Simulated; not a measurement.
**Simulated STM of Ti(0001)-c(4x2)-Cl, hcp site**

Aim: Tersoff-Hamann images and vacuum spectra of Ti(0001)-c(4x2)-Cl, hcp site.

Method: plane-wave DFT, LDA, built-in PAW, in the first sound run; inputs show where later runs differ.

## Step 1: The structure

The cell holds 17 atoms: 16 Ti and 1 Cl. Its edges and angles: a = 5.900 Å, b = 5.110 Å, c = 26.086 Å, α = 90.0°, β = 90.0°, γ = 90.0°. Vacuum lies along c.

## Step 2: Relaxing the slab

The structure is relaxed first, because levels and dipoles at a surface follow the positions of the outer atoms.

File input.yaml:

```yaml
crystal:
  lattice:
    - [5.9, 0.0, 0.0]
    - [0.0, 5.1095498823, 0.0]
    - [0.0, 0.0, 26.0855749784]
  atoms:
    - { symbol: Ti, position: [0.0, 0.33333333, 0.3258505901] }
    - { symbol: Ti, position: [0.25, 0.83333333, 0.3258505901] }
    - { symbol: Ti, position: [0.5, 0.33333333, 0.3258505901] }
    - { symbol: Ti, position: [0.75, 0.83333333, 0.3258505901] }
    - { symbol: Ti, position: [0.0, 0.0, 0.4156435121] }
    - { symbol: Ti, position: [0.25, 0.5, 0.4156435121] }
    - { symbol: Ti, position: [0.5, 0.0, 0.4156435121] }
    - { symbol: Ti, position: [0.75, 0.5, 0.4156435121] }
    - { symbol: Ti, position: [0.0, 0.33333333, 0.5054364342] }
    - { symbol: Ti, position: [0.25, 0.83333333, 0.5054364342] }
    - { symbol: Ti, position: [0.5, 0.33333333, 0.5054364342] }
    - { symbol: Ti, position: [0.75, 0.83333333, 0.5054364342] }
    - { symbol: Ti, position: [0.0, 0.0, 0.5952293562] }
    - { symbol: Ti, position: [0.25, 0.5, 0.5952293562] }
    - { symbol: Ti, position: [0.5, 0.0, 0.5952293562] }
    - { symbol: Ti, position: [0.75, 0.5, 0.5952293562] }
    - { symbol: Cl, position: [0.5, 0.3333333333, 0.6741494099] }
kpoints:
  mp_grid: { grid: [5, 6, 1] }
hamiltonian:
  xc: lda
scf:
  occupations: { method: fermi_dirac, width: 0.1 }
  convergence: { dr2_threshold: 1.0e-08 }
efield:
  axis: 3
  dipole_correction: true
  ramp_position: 0.97
  ramp_width: 0.06
relax:
  f_tol: 0.015
  max_steps: 90
  constraints: [{ sites: [0, 1, 2, 3, 4, 5, 6, 7] }]
output:
  write_potential: true
  write_density: true
  volumetric_format: npy
```

Command:

```bash
dft run input.yaml --threads 4 --pin off --max-ram 6144MiB --backend cpu --events-out ev --progress --plain --runs-dir out
```

Numbers of over 12 decimals in the logs are rounded to 6 here.

What it wrote:

```text
Engine: dft, aarch64-unknown-linux-gnu
Pseudopotentials: kind: paw
Pseudopotential: Ti, paw, valence charge 12, recommended cutoff 420 eV (normal), Ti.paw
Pseudopotential: Cl, paw, valence charge 7, recommended cutoff 420 eV (normal), Cl.paw
Functional definition: SPW92
  exchange = slater_x
  correlation = pw_c
Crystal: 17 atoms, lattice volume = 786.385 Å³
Basis set: ecut = 420 eV, 15389 PW (Γ)
Bands: 120, of which v1, the nominal top of the filled ones, is band 100 counted from 1 (99 counted from 0)
Symmetry: 2 space group operations
Space group: Pm (ITA 6), of the structure as read, at distance tolerance 9.2e-5 Å
k-points: 12 of 30 (time reversal used)
Non-local potential: Ti, projectors of the file, l = 0: 3, l = 1: 2, l = 2: 3, l = 3: 1
Non-local potential: Cl, projectors of the file, l = 0: 2, l = 1: 2, l = 2: 2
PAW form: soft (Blöchl's): semilocal exchange-correlation on the pseudo side does not see the compensation charge
PAW frozen core: Ti, regenerated for the run's functional, and the local potential with it (the file was generated under x = pbe(κ = 0.804, μ = 0.219515), c = pbe(β = 0.066725))
PAW frozen core: Cl, regenerated for the run's functional, and the local potential with it (the file was generated under x = pbe(κ = 0.804, μ = 0.219515), c = pbe(β = 0.066725))
PAW one-centre angular grid: Ti, 590 points (default); XC on 64 Gauss nodes
PAW one-centre angular grid: Cl, 110 points (default); XC on 64 Gauss nodes
Initial density: superposition of atomic densities (neutral atoms: chi_scale 0, normalization atom), corrected by the library's trained network
Initial wavefunctions: pseudopotential atomic-orbital guess
Functional: x = slater, c = lda
SCF iter   1: F=—  HF=-40242.998909 eV  |F-HF|=—  |Δ(HF+E_count)|=         —  Δρ=8.25e-3  dr2=7.90e0  ethr=1.77e-3  p=0.001 e·Å  D=2.21e-4 V/Å  ΔV_dip=-0.01 eV  dr2_dipole=2.79e0  V_vac-E_F(+/−)=4.33/4.34 eV  ⟨swp⟩=9.9  Hψ=7006  notcnv=0
efield: sawtooth ramp at fractional position 0.9700 (set: `efield.ramp_position`, or a place that a band, a saddle search or an elastic batch's reference lends), width 0.0600; the density the first Hamiltonian is built on has a dipole p = 0.001 e·Å; the dipole correction subtracts the counter field D = 2.21e-4 V/Å, which shifts the + side's vacuum level by -0.01 eV against the − side's; the planar-averaged density in the ramp window peaks in size at 6.5e-5 e/Å³
preconditioner: auto → LDOS  [metal: Δε(μ)=0.013 eV  Ē_g=2.728 eV  σ=0.100 eV  W_gap=0.03  n_scr=128 (ndim 8)  ℏωp=11.2 eV  f_vac=0.549  D(μ)=33.07/eV (n_scr^D=298)  β→1.0]
SCF iter   2: F=—  HF=-40242.917515 eV  |F-HF|=—  |Δ(HF+E_count)|=   8.14e-2  Δρ=2.25e-3  dr2=8.23e-2  ethr=1.77e-3  p=-0.022 e·Å  D=-5.10e-3 V/Å  ΔV_dip=0.13 eV  dr2_dipole=1.32e-3  V_vac-E_F(+/−)=4.73/4.59 eV  ⟨swp⟩=2.2  Hψ=1823  notcnv=0
SCF iter   3: F=—  HF=-40242.911757 eV  |F-HF|=—  |Δ(HF+E_count)|=   5.76e-3  Δρ=9.37e-4  dr2=1.29e-2  ethr=4.14e-5  p=-0.014 e·Å  D=-3.18e-3 V/Å  ΔV_dip=0.08 eV  dr2_dipole=1.59e-4  V_vac-E_F(+/−)=4.66/4.58 eV  ⟨swp⟩=3.8  Hψ=3179  notcnv=0
SCF iter   4: F=—  HF=-40242.909977 eV  |F-HF|=—  |Δ(HF+E_count)|=   1.78e-3  Δρ=2.71e-4  dr2=9.88e-4  ethr=6.48e-6  p=-0.015 e·Å  D=-3.48e-3 V/Å  ΔV_dip=0.09 eV  dr2_dipole=9.03e-6  V_vac-E_F(+/−)=4.68/4.59 eV  ⟨swp⟩=2.2  Hψ=2138  notcnv=0
SCF iter   5: F=—  HF=-40242.910017 eV  |F-HF|=—  |Δ(HF+E_count)|=   4.03e-5  Δρ=1.42e-4  dr2=3.07e-4  ethr=4.96e-7  p=-0.014 e·Å  D=-3.20e-3 V/Å  ΔV_dip=0.08 eV  dr2_dipole=1.76e-5  V_vac-E_F(+/−)=4.67/4.59 eV  ⟨swp⟩=3.2  Hψ=2587  notcnv=0
SCF iter   6: F=—  HF=-40242.910032 eV  |F-HF|=—  |Δ(HF+E_count)|=   1.56e-5  Δρ=4.34e-5  dr2=2.77e-5  ethr=1.54e-7  p=-0.013 e·Å  D=-3.06e-3 V/Å  ΔV_dip=0.08 eV  dr2_dipole=1.51e-6  V_vac-E_F(+/−)=4.67/4.59 eV  ⟨swp⟩=2.0  Hψ=1891  notcnv=0
SCF iter   7: F=—  HF=-40242.910040 eV  |F-HF|=—  |Δ(HF+E_count)|=   7.97e-6  Δρ=1.48e-5  dr2=2.19e-6  ethr=1.39e-8  p=-0.013 e·Å  D=-3.00e-3 V/Å  ΔV_dip=0.08 eV  dr2_dipole=6.86e-8  V_vac-E_F(+/−)=4.67/4.59 eV  ⟨swp⟩=2.9  Hψ=2067  notcnv=0
SCF iter   8: F=—  HF=-40242.909967 eV  |F-HF|=—  |Δ(HF+E_count)|=   7.33e-5  Δρ=5.13e-6  dr2=2.62e-7  ethr=1.10e-9  p=-0.013 e·Å  D=-2.98e-3 V/Å  ΔV_dip=0.08 eV  dr2_dipole=1.73e-8  V_vac-E_F(+/−)=4.67/4.59 eV  ⟨swp⟩=4.2  Hψ=3248  notcnv=0
SCF iter   9: F=—  HF=-40242.909967 eV  |F-HF|=—  |Δ(HF+E_count)|=   1.84e-7  Δρ=1.76e-6  dr2=2.08e-8  ethr=1.32e-10  p=-0.013 e·Å  D=-2.98e-3 V/Å  ΔV_dip=0.08 eV  dr2_dipole=2.05e-9  V_vac-E_F(+/−)=4.67/4.59 eV  ⟨swp⟩=3.8  Hψ=2924  notcnv=0
SCF iter  10: F=-40242.909967 eV  HF=-40242.909967 eV  |F-HF|=2.20e-9  |Δ(HF+E_count)|=   6.81e-8  Δρ=7.08e-7  dr2=4.37e-9  ethr=5.03e-12  p=-0.013 e·Å  D=-2.97e-3 V/Å  ΔV_dip=0.08 eV  dr2_dipole=2.29e-10  V_vac-E_F(+/−)=4.67/4.59 eV  ⟨swp⟩=14.8  Hψ=12459  notcnv=0
SCF 1 converged in 10 iterations: F = -40242.909967 eV  dr2 = 4.37e-9
  greatest PAW one-centre occupation: 0.999 electrons in one spin orbital (limit 2), on the Ti atom at site 10 (counted from 0), in its partial waves of l = 0
relax step   1: F+E_penalty+E_count = -40242.90996741 eV  Δ(F+E_penalty+E_count) = +0.000e0 eV  max|allowed force component| = 1.771e0 eV/Å  Δτ_max = 0.0000 Å  (10 SCF iters, accepted)
Initial density: handed on by an earlier stage of this run
Initial wavefunctions: those handed on with the density
iter 1 solved again at ethr=1.36e-3 eV; its pass at ethr=3.10e-3 eV (dr2=2.71e0 eV) is discarded
SCF iter   1: F=—  HF=-40243.598703 eV  |F-HF|=—  |Δ(HF+E_count)|=         —  Δρ=7.40e-3  dr2=3.80e0  ethr=1.36e-3  p=-0.013 e·Å  D=-2.97e-3 V/Å  ΔV_dip=0.08 eV  dr2_dipole=5.57e-1  V_vac-E_F(+/−)=4.68/4.60 eV  ⟨swp⟩=1.3  Hψ=4369  notcnv=0
efield: sawtooth ramp at fractional position 0.9700 (set: `efield.ramp_position`, or a place that a band, a saddle search or an elastic batch's reference lends), width 0.0600; the density the first Hamiltonian is built on has a dipole p = -0.013 e·Å; the dipole correction subtracts the counter field D = -2.97e-3 V/Å, which shifts the + side's vacuum level by +0.08 eV against the − side's; the planar-averaged density in the ramp window peaks in size at 4.3e-6 e/Å³
preconditioner: auto → LDOS  [metal: Δε(μ)=0.003 eV  Ē_g=2.798 eV  σ=0.100 eV  W_gap=0.01  n_scr=128 (ndim 8)  ℏωp=11.2 eV  f_vac=0.555  D(μ)=31.92/eV (n_scr^D=266)  β→1.0]
SCF iter   2: F=—  HF=-40243.489831 eV  |F-HF|=—  |Δ(HF+E_count)|=   1.09e-1  Δρ=3.74e-3  dr2=3.36e-1  ethr=1.36e-3  p=0.032 e·Å  D=7.41e-3 V/Å  ΔV_dip=-0.19 eV  dr2_dipole=2.30e-6  V_vac-E_F(+/−)=4.40/4.59 eV  ⟨swp⟩=3.1  Hψ=2104  notcnv=0
[...]
relax step   6: F+E_penalty+E_count = -40243.80229143 eV  Δ(F+E_penalty+E_count) = -3.570e-3 eV  max|allowed force component| = 6.319e-2 eV/Å  Δτ_max = 0.0308 Å  (9 SCF iters, accepted)
[...]
relax step   7: F+E_penalty+E_count = -40243.80349974 eV  Δ(F+E_penalty+E_count) = -1.208e-3 eV  max|allowed force component| = 3.086e-2 eV/Å  Δτ_max = 0.0222 Å  (8 SCF iters, accepted)
SCF iter   1: F=—  HF=-40243.804361 eV  |F-HF|=—  |Δ(HF+E_count)|=         —  Δρ=4.83e-4  dr2=7.04e-3  ethr=6.70e-5  p=0.056 e·Å  D=1.28e-2 V/Å  ΔV_dip=-0.33 eV  dr2_dipole=8.08e-4  V_vac-E_F(+/−)=4.27/4.61 eV  ⟨swp⟩=2.0  Hψ=2323  notcnv=0
efield: sawtooth ramp at fractional position 0.9700 (set: `efield.ramp_position`, or a place that a band, a saddle search or an elastic batch's reference lends), width 0.0600; the density the first Hamiltonian is built on has a dipole p = 0.056 e·Å; the dipole correction subtracts the counter field D = 1.28e-2 V/Å, which shifts the + side's vacuum level by -0.33 eV against the − side's; the planar-averaged density in the ramp window peaks in size at 3.5e-6 e/Å³
preconditioner: auto → LDOS  [metal: Δε(μ)=0.009 eV  Ē_g=2.489 eV  σ=0.100 eV  W_gap=0.02  n_scr=128 (ndim 8)  ℏωp=11.0 eV  f_vac=0.565  D(μ)=29.85/eV (n_scr^D=232)  β→1.0]
SCF iter   2: F=—  HF=-40243.803960 eV  |F-HF|=—  |Δ(HF+E_count)|=   4.01e-4  Δρ=2.40e-4  dr2=7.22e-4  ethr=3.54e-6  p=0.055 e·Å  D=1.27e-2 V/Å  ΔV_dip=-0.33 eV  dr2_dipole=1.91e-6  V_vac-E_F(+/−)=4.28/4.61 eV  ⟨swp⟩=2.0  Hψ=2017  notcnv=0
SCF iter   3: F=—  HF=-40243.803907 eV  |F-HF|=—  |Δ(HF+E_count)|=   5.31e-5  Δρ=7.62e-5  dr2=1.28e-4  ethr=3.63e-7  p=0.055 e·Å  D=1.27e-2 V/Å  ΔV_dip=-0.33 eV  dr2_dipole=3.01e-6  V_vac-E_F(+/−)=4.28/4.61 eV  ⟨swp⟩=2.6  Hψ=2535  notcnv=0
SCF iter   4: F=—  HF=-40243.803890 eV  |F-HF|=—  |Δ(HF+E_count)|=   1.69e-5  Δρ=2.20e-5  dr2=8.85e-6  ethr=6.45e-8  p=0.055 e·Å  D=1.27e-2 V/Å  ΔV_dip=-0.33 eV  dr2_dipole=6.59e-7  V_vac-E_F(+/−)=4.28/4.61 eV  ⟨swp⟩=3.1  Hψ=2617  notcnv=0
SCF iter   5: F=—  HF=-40243.803810 eV  |F-HF|=—  |Δ(HF+E_count)|=   8.04e-5  Δρ=6.27e-6  dr2=6.24e-7  ethr=4.45e-9  p=0.055 e·Å  D=1.26e-2 V/Å  ΔV_dip=-0.33 eV  dr2_dipole=5.43e-8  V_vac-E_F(+/−)=4.28/4.61 eV  ⟨swp⟩=2.4  Hψ=2069  notcnv=0
SCF iter   6: F=—  HF=-40243.803810 eV  |F-HF|=—  |Δ(HF+E_count)|=   3.28e-7  Δρ=2.21e-6  dr2=6.66e-8  ethr=3.14e-10  p=0.055 e·Å  D=1.26e-2 V/Å  ΔV_dip=-0.33 eV  dr2_dipole=5.59e-10  V_vac-E_F(+/−)=4.28/4.61 eV  ⟨swp⟩=2.8  Hψ=2096  notcnv=0
SCF iter   7: F=-40243.803810 eV  HF=-40243.803810 eV  |F-HF|=7.01e-9  |Δ(HF+E_count)|=   3.64e-8  Δρ=7.15e-7  dr2=6.39e-9  ethr=5.03e-12  p=0.055 e·Å  D=1.26e-2 V/Å  ΔV_dip=-0.33 eV  dr2_dipole=3.56e-10  V_vac-E_F(+/−)=4.28/4.61 eV  ⟨swp⟩=11.3  Hψ=10355  notcnv=0
SCF 8 converged in 7 iterations: F = -40243.803810 eV  dr2 = 6.39e-9
relax step   8: F+E_penalty+E_count = -40243.80381009 eV  Δ(F+E_penalty+E_count) = -3.104e-4 eV  max|allowed force component| = 5.935e-3 eV/Å  Δτ_max = 0.0110 Å  (7 SCF iters, accepted)
NSCF: frozen V_eff on 12 k-points
the band table was solved once a step of the walk had ended and its energy, with any forces and stress, was formed, with the checks that follow a solve (6189 applications of the Hamiltonian). They found nothing against the state; the energy, forces and stress were not computed again (output.eigenvalues in the input reference)
WARN: The output density's exchange-correlation potential varies sharply where the density is thin. Do not read a vacuum level from v_tot or v_xc, or from such a field of the output density. On a cell that repeats whose density bears no net charge and no dipole along the vacuum's axis use v_es (v_loc + v_h of the components); under efield.dipole_correction with no amplitude use v_es + v_field, which holds any externa [...]
SCF converged after 7 iterations
Free energy (F): -40243.803810 eV
Harris-Foulkes:  -40243.803810 eV  (|F-HF|=7.01e-9)
Internal energy: -40242.828813 eV  (E = F + TS)
E sigma→0 (E₀):  -40243.316312 eV
Entropy (-TS):   -0.974997 eV (-57.353 meV/atom)
Fermi energy:    2.133572 eV
Dipole field:    D = 0.012624 V/Å  (p = 0.054863 e·Å, saw-weighted, corrected)
Work function:   Φ+ = 4.2782 eV   Φ− = 4.6075 eV
Levels:          The Fermi level and band energies are counted from a zero that moves with the ramp; work functions are not
--- Per-component energies (eV) ---
  E_band       = -4673.650249
  E_kinetic    = 4514.135798
  E_local      = -229522.702957  (includes V_loc(G=0)·N_el)
  E_nonlocal   = 232.161666
  E_hartree    = 112452.406604
  E_xc         = -1642.411539
  E_vxc        = -2054.523509  (∫ρ·V_xc dr)
  E_paw        = -16612.242653  (= ΣΔE_a)
  E_vpaw       = -2749.908948  (= ΣTr[D̂ρ^β])
  E_aug_tail   = 0.001700  (compensation charges beyond the density's cutoff)
  E_efield     = 0.000346  (sawtooth field / dipole correction)
  E_vefield    = 2.375977  (∫n·V_field dr)
  E_ewald      = 90330.416524
  E_core_change = 5.405697  (= ΣΔE_core)
  E_smearing   = -0.974997  (= −TS)
  E_closure    = -0.000000  (closes the sum)
  Σ components = -40243.803810   (vs F -40243.803810, Δ=0.00e0)
--- Forces (eV/Å), atoms counted from 1 ---
  atom   1  Ti     0.00000000    -0.01597493     0.96400079
  atom   2  Ti    -0.01371241     0.01012639     0.91588268
  atom   3  Ti     0.00000000    -0.02315961     0.94867538
  atom   4  Ti     0.01371241     0.01012639     0.91588268
  atom   5  Ti     0.00000000     0.10240042    -0.99961113
  atom   6  Ti     0.00410129    -0.09503743    -0.85146049
  atom   7  Ti     0.00000000     0.10633983    -1.04469903
  atom   8  Ti    -0.00410129    -0.09503743    -0.85146049
  atom   9  Ti     0.00000000    -0.00048625     0.00215127
  atom  10  Ti    -0.00374519    -0.00187259     0.00028954
  atom  11  Ti     0.00000000     0.00360481    -0.00058136
  atom  12  Ti     0.00374519    -0.00187259     0.00028954
  atom  13  Ti     0.00000000     0.00365250     0.00240823
  atom  14  Ti     0.00122375     0.00069404     0.00127705
  atom  15  Ti     0.00000000    -0.00593493    -0.00227293
  atom  16  Ti    -0.00122375     0.00069404     0.00127705
  atom  17  Cl     0.00000000     0.00159830    -0.00200268
  max |Σ_I F_I| component: 1.39e-4 eV/Å
--- Band table (eV; the first three rows and the last of 12) ---
  k-point 0: bands = [... 96 lower, 1.9352, 2.0618, 2.1791, 2.2539, 2.2880, 2.3237, 2.3368, 2.4537, ... 16 higher]
  k-point 1: bands = [... 96 lower, 2.1164, 2.1520, 2.1956, 2.3061, 2.3290, 2.3936, 2.4500, 2.5112, ... 16 higher]
  k-point 2: bands = [... 96 lower, 2.1690, 2.2458, 2.2632, 2.2691, 2.3581, 2.4121, 2.5104, 2.5185, ... 16 higher]
  k-point 11: bands = [... 96 lower, 1.7011, 1.7644, 1.8160, 1.8680, 2.0719, 2.0838, 2.2102, 2.3341, ... 16 higher]
--- Relaxed structure (8 steps of the walk, 8 accepted, 0 SCFs on fresh bases) ---
  F+E_penalty+E_count = -40243.80381009 eV   max|allowed force component| = 5.935e-3 eV/Å
  atoms:
    - { symbol: Ti, position: [0.0, 0.333333, 0.325851] }
    - { symbol: Ti, position: [0.25, 0.833333, 0.325851] }
    - { symbol: Ti, position: [0.5, 0.333333, 0.325851] }
    - { symbol: Ti, position: [0.750000, 0.833333, 0.325851] }
    - { symbol: Ti, position: [0.0, 0.0, 0.4156435121] }
    - { symbol: Ti, position: [0.25, 0.500000, 0.4156435121] }
    - { symbol: Ti, position: [0.5, 0.0, 0.4156435121] }
    - { symbol: Ti, position: [0.750000, 0.500000, 0.4156435121] }
    - { symbol: Ti, position: [0.0, 0.339926, 0.504449] }
    - { symbol: Ti, position: [0.257179, 0.828709, 0.500569] }
    - { symbol: Ti, position: [0.5, 0.327781, 0.504584] }
    - { symbol: Ti, position: [0.742821, 0.828709, 0.500569] }
    - { symbol: Ti, position: [0.0, -0.016743, 0.578230] }
    - { symbol: Ti, position: [0.254061, 0.519967, 0.586045] }
    - { symbol: Ti, position: [0.5, -0.00403871, 0.583976] }
    - { symbol: Ti, position: [0.745939, 0.519967, 0.586045] }
    - { symbol: Cl, position: [0.5, 0.321367, 0.651687] }
```

It took 4.1 min on 4 threads of Arm Neoverse V2, shared host; peak memory 2.3 GiB; 15 min of CPU time.

This run has no spin polarisation although its electron count is odd.

Relaxation path:

```
step  energy less that of the first step (eV)  largest force component (eV/Å)
   1                                   0.0000                          1.7709
   2                                  -0.5279                          1.1079
   3                                  -0.7729                          0.3438
   4                                  -0.8844                          0.0835
   5                                  -0.8888                          0.0490
   6                                  -0.8923                          0.0632
   7                                  -0.8935                          0.0309
   8                                  -0.8938                          0.0059
```

The run keeps the 2 symmetry operations that it works with, so distortions that break them were not tested.

The atoms that moved most (Å):

```
atom      dx      dy      dz  length
Cl17   0.000  -0.061  -0.586   0.589
Ti13   0.000  -0.086  -0.443   0.452
Ti15   0.000  -0.021  -0.294   0.294
Ti14   0.024   0.102  -0.240   0.262
Ti16  -0.024   0.102  -0.240   0.262
Ti10   0.042  -0.024  -0.127   0.136
Ti12  -0.042  -0.024  -0.127   0.136
 Ti9   0.000   0.034  -0.026   0.042
```

Numbers from this step:

```yaml
energy_at_zero_smearing: -40243.3163 eV
work_function_upper_face: 4.278 eV
work_function_lower_face: 4.608 eV
dipole_along_the_normal: 0.05486 e·Å
step_between_the_vacuum_levels: -0.3293 eV
```

The relaxation took 8 steps and lowered the energy by 0.89 eV; the largest force on the free atoms ends at 0.0059 eV/Å.

The work function of the upper face is 4.28 eV.

(Continued in part 2 of 3.)

[Logs are printed without paths, hosts, clocks, repeated set-up lines and the standing remarks that a program may print on its own settings, such as how far it seeks lower states.]

[Hosts, paths, dates, database ids (printed as entryN), source tags and the programs' standing remarks are cut or masked in the printed files.]
